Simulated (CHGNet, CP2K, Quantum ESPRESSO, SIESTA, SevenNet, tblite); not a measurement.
# Counterpoise by hand: h-BN on t-HfO2(111) (54 atoms), CP2K double zeta, PBE+D3(BJ)

The cell holds 54 atoms (24 O, 12 Hf, 9 B and 9 N). Recipe: 1 layer(s) of h-BN at its own lattice constant on a slab of t-HfO2(111) strained in the plane by up to 5.0 % to a common cell of 49 Å^2; gaps of 3.25 Å as starting values, 15 Å of vacuum, lowest layers held; not relaxed, displaced by a Gaussian of 0.01 Å. Lattice constants are starting values near those of PBE.

Calculated with CP2K 2026.2: PBE+D3(BJ); DZVP-UZH, GTH-PBE potentials, 600 Ry; k-points Γ. All runs use one cell and frozen positions; the face is 49.18 Å².

```
                                              run  free energy (eV)
                                       whole cell        -29794.207
                                 lower part alone        -26639.361
                                 upper part alone         -3153.996
lower part, with the upper part's basis functions        -26639.407
upper part, with the lower part's basis functions         -3154.008
```

Task: Find the interaction energy per area with and without counterpoise, and the basis set superposition error of each part.

**Working.**

Uncorrected: -29794.207 − (-26639.361) − (-3153.996) = -0.850 eV, or -17.3 meV/Å².

The added functions change the lower part by -26639.407 − (-26639.361) = -0.046 eV and the upper part by -3154.008 − (-3153.996) = -0.012 eV, both downwards, as a larger basis should.

Counterpoise: -29794.207 − (-26639.407) − (-3154.008) = -0.792 eV, or -16.1 meV/Å².

A plane-wave run of the same three cells (Quantum ESPRESSO, PBE+D3(BJ); plane waves, SSSP efficiency, 60/480 Ry; k-points Γ), whose basis doesn't follow the atoms, gives -0.794 eV, or -16.1 meV/Å². The uncorrected value lies 1.1 meV/Å² from it and the corrected one 0.0, on the other side.

Limits: the two programs also differ in potentials, and the geometry isn't a DFT minimum.

Measured cost of this study's runs, whether or not they are used above, on shared hosts:

| program | run | level | formula | atoms | k-mesh | basis | hardware | runs | wall time |
| --- | --- | --- | --- | --- | --- | --- | --- | --- | --- |
| Quantum ESPRESSO's pw.x | SCF | PBE+D3(BJ) | Hf4B3N3O8; HfO2; BN | 18 to 54 | 1×1×1 | – | 4 MPI ranks of Arm Neoverse V2 | 7 | 57 s to 5 min each |

[Logs are printed without paths, hosts, clocks, repeated set-up lines and the standing remarks that a program may print on its own settings, such as how far it seeks lower states.]

[Hosts, paths, dates, database ids (printed as entryN), source tags and the programs' standing remarks are cut or masked in the printed files.]

[This study's Quantum ESPRESSO runs used version 7.5.]
